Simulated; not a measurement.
# Barriers and T(E) in SiC/AlN/Hf, part 3 of 5

Aim: where the metal's Fermi level sits in the semiconductor's gap in SiC/AlN/Hf, and what the stack passes. The semiconductor is SiC zinc blende(111), undoped, with its far face capped by hydrogen, and the metal is Hf hcp(0001), with AlN wurtzite(0001) between them (whole bilayers). After relaxation the nearest pair at the metal is Hf–Al at 3.08 Å, at a slant. The common net has a side of 3.13 Å, which strains the semiconductor by +1.1 %, the layer between by +0.0 % and the metal by -2.2 %, against typed lattice constants near PBE's. The first steps treat the bulk crystals alone.

PBE DFT, plane waves, PAW files (the session's first sound run).

So far. Step 4 (Relaxation): The largest force component on a free atom ends at 0.0071 eV/Å. At one or more of this run's solves the program warned of density in the dipole ramp over its bound, where dipole, forces and levels can be off.

## Step 5: The contact's transmission, atomic planes in the barrier 4, gap between the electrodes 7.54 Å

This step: PBE DFT, plane waves, PAW files; ballistic transmission by layer matching between semi-infinite leads.

System of this step: SiC/AlN/Hf. The cell holds 31 atoms: 7 C, 7 Si, 2 N, 2 Al, 12 Hf and 1 H. Cell: a = 3.130 Å, b = 3.130 Å, c = 66.696 Å, α = 90.0°, β = 90.0°, γ = 120.0°. Regions: left electrode, 14 atoms (7 C and 7 Si); barrier, 4 atoms (2 N and 2 Al); right electrode, 12 atoms (12 Hf). Vacuum lies along c.

The semiconductor is one lead and the metal the other. The lead's open channels mark its band edges against the Fermi level.

input.yaml reads:

```yaml
crystal:
  lattice:
    - [3.13, 0.0, 0.0]
    - [-1.565, 2.7106595138, 0.0]
    - [0.0, 0.0, 66.6955006005]
  atoms:
    - { symbol: C, position: [0.66666667, 0.33333333, 0.1214474729] }
    - { symbol: Si, position: [0.0, 0.0, 0.130824764] }
    - { symbol: C, position: [0.0, 0.0, 0.1592829569] }
    - { symbol: Si, position: [0.33333333, 0.66666667, 0.168660248] }
    - { symbol: C, position: [0.33333333, 0.66666667, 0.1971184409] }
    - { symbol: Si, position: [0.66666667, 0.33333333, 0.206495732] }
    - { symbol: C, position: [0.66666667, 0.33333333, 0.2349539248] }
    - { symbol: Si, position: [0.0, 0.0, 0.244331216] }
    - { symbol: C, position: [0.0, 0.0, 0.2727894088] }
    - { symbol: Si, position: [0.33333333, 0.66666667, 0.2821667] }
    - { symbol: C, position: [0.33333333, 0.66666667, 0.3106248928] }
    - { symbol: Si, position: [0.66666667, 0.33333333, 0.320002184] }
    - { symbol: C, position: [0.66666667, 0.33333333, 0.3487205249] }
    - { symbol: Si, position: [0.0, 0.0, 0.3573149093] }
    - { symbol: "N", position: [0.0, 0.0, 0.3845631] }
    - { symbol: Al, position: [0.33333333, 0.66666667, 0.3944580132] }
    - { symbol: "N", position: [0.33333333, 0.66666667, 0.4225256098] }
    - { symbol: Al, position: [0.0, 0.0, 0.4328847112] }
    - { symbol: Hf, position: [0.33333333, 0.66666667, 0.4703171404] }
    - { symbol: Hf, position: [0.0, 0.0, 0.5078600081] }
    - { symbol: Hf, position: [0.33333333, 0.66666667, 0.5470180146] }
    - { symbol: Hf, position: [0.0, 0.0, 0.5856877234] }
    - { symbol: Hf, position: [0.33333333, 0.66666667, 0.6243574322] }
    - { symbol: Hf, position: [0.0, 0.0, 0.663027141] }
    - { symbol: Hf, position: [0.33333333, 0.66666667, 0.7016968498] }
    - { symbol: Hf, position: [0.0, 0.0, 0.7403665586] }
    - { symbol: Hf, position: [0.33333333, 0.66666667, 0.7790362674] }
    - { symbol: Hf, position: [0.0, 0.0, 0.8177059762] }
    - { symbol: Hf, position: [0.33333333, 0.66666667, 0.856375685] }
    - { symbol: Hf, position: [0.0, 0.0, 0.8950453938] }
    - { symbol: H, position: [0.66666667, 0.33333333, 0.1049546062] }
kpoints:
  mp_grid: { grid: [12, 12, 1] }
scf:
  occupations: { method: fermi_dirac, width: 0.1 }
  max_iter: 150
hamiltonian:
  xc: pbe
efield:
  axis: 3
  dipole_correction: true
output:
  transmission:
    kmesh: [18, 18]
    e_range: [-2.5, 2.5]
    de: 0.05
    leads: [[5, 7], [24, 26]]
  dos: { projected: true, e_range: [-6, 5], de: 0.05 }
  write_potential: true
  write_density: true
  volumetric_format: npy
  elf: true
```

The run is started by

```
dft run input.yaml --threads 4 --pin off --max-ram 10240MiB --backend cpu --events-out ev --progress --plain --runs-dir out
```

Numbers of over 12 decimals in the logs are rounded to 6 here.

The program printed:

```text
[...]
Crystal: 31 atoms, lattice volume = 565.869 Å³
Basis set: ecut = 420 eV, 10963 PW (Γ)
Bands: 231, of which v1, the nominal top of the filled ones, is band 193 counted from 1 (192 counted from 0)
Symmetry: 6 space group operations
[...]
k-points: 19 of 144 (time reversal used)
[...]
SCF iter   1: F=—  HF=-196730.079873 eV  |F-HF|=—  |Δ(HF+E_count)|=         —  Δρ=1.03e-2  dr2=1.71e2  ethr=1.77e-3  p=-0.028 e·Å  D=-9.01e-3 V/Å  ΔV_dip=0.60 eV  dr2_dipole=5.85e1  V_vac-E_F(+/−)=4.61/4.09 eV  ⟨swp⟩=6.5  Hψ=17680  notcnv=0  defer=97
[...]
SCF iter  15: F=-196729.321400 eV  HF=-196729.321400 eV  |F-HF|=2.91e-10  |Δ(HF+E_count)|=   3.31e-8  Δρ=2.02e-6  dr2=2.88e-8  ethr=2.60e-11  p=-0.075 e·Å  D=-2.39e-2 V/Å  ΔV_dip=1.59 eV  dr2_dipole=8.09e-9  V_vac-E_F(+/−)=4.30/2.80 eV  ⟨swp⟩=17.0  Hψ=18143  notcnv=0
[...]
SCF 1 converged in 15 iterations: F = -196729.321400 eV  dr2 = 2.88e-8
[...]
transmission: 201 of 1998 steps passed
transmission: 401 of 1998 steps passed
[...]
transmission: 1998 of 1998 steps passed
WARN: The output density's exchange-correlation potential varies sharply where the density is thin. Do not read a vacuum level from v_tot or v_xc, or from such a field of the output density. On a cell that repeats whose density bears no net charge and no dipole along the vacuum's axis use v_es (v_loc + v_h of the components); under efield.dipole_correction with no amplitude use v_es + v_field, which holds any externa [...]
SCF converged after 15 iterations
Free energy (F): -196729.321400 eV
[...]
Internal energy: -196728.919296 eV  (E = F + TS)
E sigma→0 (E₀):  -196729.120348 eV
Entropy (-TS):   -0.402104 eV (-12.971 meV/atom)
Fermi energy:    12.378234 eV
Dipole field:    D = -0.023947 V/Å  (p = -0.074885 e·Å, saw-weighted, corrected)
Work function:   Φ+ = 4.3056 eV (in doubt: plateau slope 5.4e-1 eV/Å)   Φ− = 2.7947 eV
[...]
--- Band table (eV; the first three rows and the last of 19) ---
  k-point 0: bands = [... 189 lower, 12.9806, 13.2070, 13.3689, 13.4566, 13.5517, 13.5517, 13.5550, 13.5550, ... 34 higher]
  k-point 1: bands = [... 189 lower, 12.9683, 13.0753, 13.0945, 13.1485, 13.3078, 13.3368, 13.4504, 13.4684, ... 34 higher]
  k-point 2: bands = [... 189 lower, 12.5128, 12.5707, 12.6406, 12.7231, 12.8688, 12.9912, 13.0526, 13.2491, ... 34 higher]
  k-point 18: bands = [... 189 lower, 11.1464, 11.3549, 11.4165, 11.9264, 12.2632, 12.2735, 12.3165, 12.3552, ... 34 higher]
--- Transmission ---
  basis      : 73 plane waves across, 54 finite elements along
  points     : 37, standing for a mesh of 18 x 18
  energies   : 101 from -2.500000 to 2.500000 eV about the Fermi level, 0.050000 eV apart; the leads are filled to 0.000000 eV, and channels, transmission and decay are at 0.000000 eV
  crystal 0  : C1Si1, at the sites [5, 7], period 2.5235 Å, over 16.40 Å; its Hamiltonian steps by up to 125.5 meV: too much for a lead, lay more layers or, if its atoms are ordered, name the step of that order
    offset         : up to 0.0000 Å between an atom of the period and one for which it stands
    channels       : 2.777778e-2 a spin
    conductance    : none, the energies end too early or step too widely for 300 K: set another output.transmission.e_range or a lower de, or, where they end at an eighth of basis.ecutwfc, a higher one
    slowest decay  : 0.0757 /Å at (0.4444, 0.0556)
  crystal 1  : Hf2, at the sites [24, 26], period 5.1582 Å, over 25.79 Å; its Hamiltonian steps by up to 7.4 meV
[...]
channels       : 6.481481e-1 a spin
[...]
slowest decay  : 0.0455 /Å at (0.3333, 0.1667)
  junction   : crystal 0 to crystal 1, 16.93 to 43.63 Å
    transmission   : 0.000000e0 a spin
[...]
```

The job ended after 5.8 min (4 threads of Arm Neoverse V1, shared host; peak memory 4.4 GiB).

In the SCF lines HF is the Harris–Foulkes energy and dr2 the Hartree energy of the density residual, in eV; the loop may stop once dr2 is under the threshold and the program's other checks hold. Hψ counts applications of the Hamiltonian.

Numbers from this step:

| Quantity | Value |
| --- | --- |
| free energy | -196729.3214 eV |
| Fermi energy | 12.38 eV |
| level to which the leads are filled | 0 eV from the Fermi level |
| transmission at the Fermi level (a spin, zone mean) | 0 |
| channels of the lower lead | 0.02778 |
| channels of the upper lead | 0.6481 |
| potential step in the lower lead | 125.5 meV |
| potential step in the upper lead | 7.4 meV |

One spin. Transmission, zone mean against energy, zero at the Fermi level:

energy (eV), transmission, zone mean and a bar:
```
   -2.400      0.004 #
   -2.200      0.001 
   -2.000      0.000 
   -1.800      0.000 
   -1.600      0.000 
   -1.400      0.000 
   -1.200      0.000 
   -1.000      0.000 
   -0.800      0.000 
   -0.600      0.000 
   -0.400      0.000 
   -0.200      0.000 
    0.000      0.000 
    0.200      0.000 
    0.400      0.000 
    0.600      0.005 #
    0.800      0.038 ########
    1.000      0.032 #######
    1.200      0.006 #
    1.350      0.021 ####
    1.400      0.008 ##
    1.600      0.009 ##
    1.800      0.026 ######
    2.000      0.088 ###################
    2.100      0.139 ##############################
    2.200      0.115 #########################
    2.400      0.092 ####################
```

One spin. Open channels, zone mean against energy, zero at the Fermi level:

```csv
energy (eV),lower lead,upper lead
-2.400,0.843,0.667
-2.200,0.620,0.602
-2.000,0.435,0.552
-1.800,0.269,0.478
-1.600,0.120,0.515
-1.400,0,0.756
-1.200,0,1.05
-1.000,0,1.34
-0.800,0,1.31
-0.600,0,0.917
-0.400,0,0.426
-0.200,0,0.537
0.000,0.0278,0.648
0.200,0.0648,0.944
0.400,0.120,1.27
0.600,0.176,1.32
0.800,0.213,1.33
1.000,0.306,1.10
1.200,0.343,0.716
1.400,0.398,0.821
1.600,0.491,0.812
1.800,0.528,0.997
2.000,0.602,1.15
2.200,0.713,1.11
2.400,0.824,1.11
```

Projected DOS an atom over height of the atomic layer and energy from the Fermi level. Layers: H C Si C Si C Si C Si C Si C Si C Si N Al N Al Hf Hf Hf Hf Hf Hf Hf Hf Hf Hf Hf Hf; projections on atoms miss part of the total, and the computed bands can run out at the top of the range; a column is the mean of 2 neighbouring layers, the last of those left over.

Ten even steps from '_' (0.00 states/eV) to '@' (1.87 states/eV), each cell a mean:
```
__..______________::::......::..
__________________..::::::::::::
..................::::::::----++
__....::::........------------**
__________........::----------**
__________........====------==++
__________________--**********==
__________________::++********++
__________________==%%%%%%####@@
__________________::****####**@@
__________________::--------==@@
__________________==##########**
__________________--**++++++**##
__________________--========----
..........________::==========--
..::--::::::..__..::==------==--
..--::::::::::__--..----------::
..--::--::----..--..::------::..
..--::::::::--::::..............
..::::::::::--==--..............
....::::::::::----..____________
::......::..::--..______________
```
Columns: height of the atomic layer (Å) from 7.55 to 59.7 (not evenly spaced); rows upwards: energy from the Fermi level (eV) from -6 to 5.

Electrostatic potential energy in the ca plane at fractional y = 0.000, with atoms of Si and C and N and Al and Hf within 0.2 Å of it. With pseudopotentials it is smooth inside the atoms' cores, unlike the true potential.

Values in eV, 5 rows by 16 columns, each cell a mean:
```
 16  16  16  16  16  16  15   2 -31  -1 -19  13  15  13  12 -17
 16  16  16  16  16  16  15  12   6  12   8  10  12   7  12   8
 16  16  16  16  16  16  15  13  12  14   7   7  10   4  12  11
 16  16  16  16  16  16  15  10  -4  10   5  11  13  10  12   2
 16  16  16  16  16  16  15  -2 -37  -7 -30  13  15  13  12 -23
```
Columns run along c (16.0 Å, from fractional 0.01 to 0.25 of the cell; values clipped at the 3rd and 97th percentile), rows up along a (3.1 Å). Atoms in or near the plane, at fractional coordinates: Si at (0.13, 0.00), C at (0.16, 0.00), Si at (0.24, 0.00).

ELF in the ca plane at fractional y = 0.000, with atoms of Si and C and N and Al and Hf within 0.2 Å of it. It is the smooth field of the valence electrons, not physical close to the nuclei.

Values, 5 rows by 16 columns, each cell a mean:
```
0.00 0.00 0.00 0.00 0.00 0.00 0.04 0.37 0.33 0.78 0.60 0.36 0.10 0.17 0.15 0.42
0.00 0.00 0.00 0.00 0.00 0.06 0.25 0.57 0.62 0.35 0.70 0.37 0.52 0.63 0.31 0.72
0.00 0.00 0.00 0.00 0.00 0.13 0.46 0.56 0.56 0.13 0.44 0.35 0.72 0.78 0.38 0.67
0.00 0.00 0.00 0.00 0.00 0.03 0.15 0.55 0.58 0.51 0.78 0.37 0.37 0.49 0.25 0.70
0.00 0.00 0.00 0.00 0.00 0.00 0.03 0.28 0.29 0.82 0.43 0.36 0.05 0.09 0.12 0.30
```
Columns run along c (16.0 Å, from fractional 0.01 to 0.25 of the cell), rows up along a (3.1 Å). Atoms in or near the plane, at fractional coordinates: Si at (0.13, 0.00), C at (0.16, 0.00), Si at (0.24, 0.00).

Valence density in the ca plane at fractional y = 0.000, with atoms of Si and C and N and Al and Hf within 0.2 Å of it. It is the smooth field of the valence electrons, not physical close to the nuclei.

Ten even steps from '0' (0.0 e/Å³) to '9' (1.8 e/Å³), each cell a mean:
```
00000000000000000000011101358984100000000011
00000000000000000000012221124552100011100012
00000000000000000000012221011222101122210112
00000000000000000000112210000111111244311122
00000000000000000000012211001121111233211112
00000000000000000000012221112332100112100112
00000000000000000000012211236763100000000012
00000000000000000000011001369984100000000011
```
Columns run along c (16.0 Å, from fractional 0.00 to 0.24 of the cell), rows up along a (3.1 Å). Atoms in or near the plane, at fractional coordinates: Si at (0.13, 0.00), C at (0.16, 0.00).

The semiconductor's channels close between -1.50 and -0.15 eV. In the worse lead the potential repeats within 126 meV, which the program flags as too much for a lead, so a field runs through the lead, as a polar stacking gives, or the lead is short. At one or more of this run's solves the program warned of density in the dipole ramp over its bound, where dipole, forces and levels can be off.

(Continued in part 4 of 5.)

[Logs are printed without paths, hosts, clocks, repeated set-up lines and the standing remarks that a program may print on its own settings, such as how far it seeks lower states.]

[Hosts, paths, dates, database ids (printed as entryN), source tags and the programs' standing remarks are cut or masked in the printed files.]
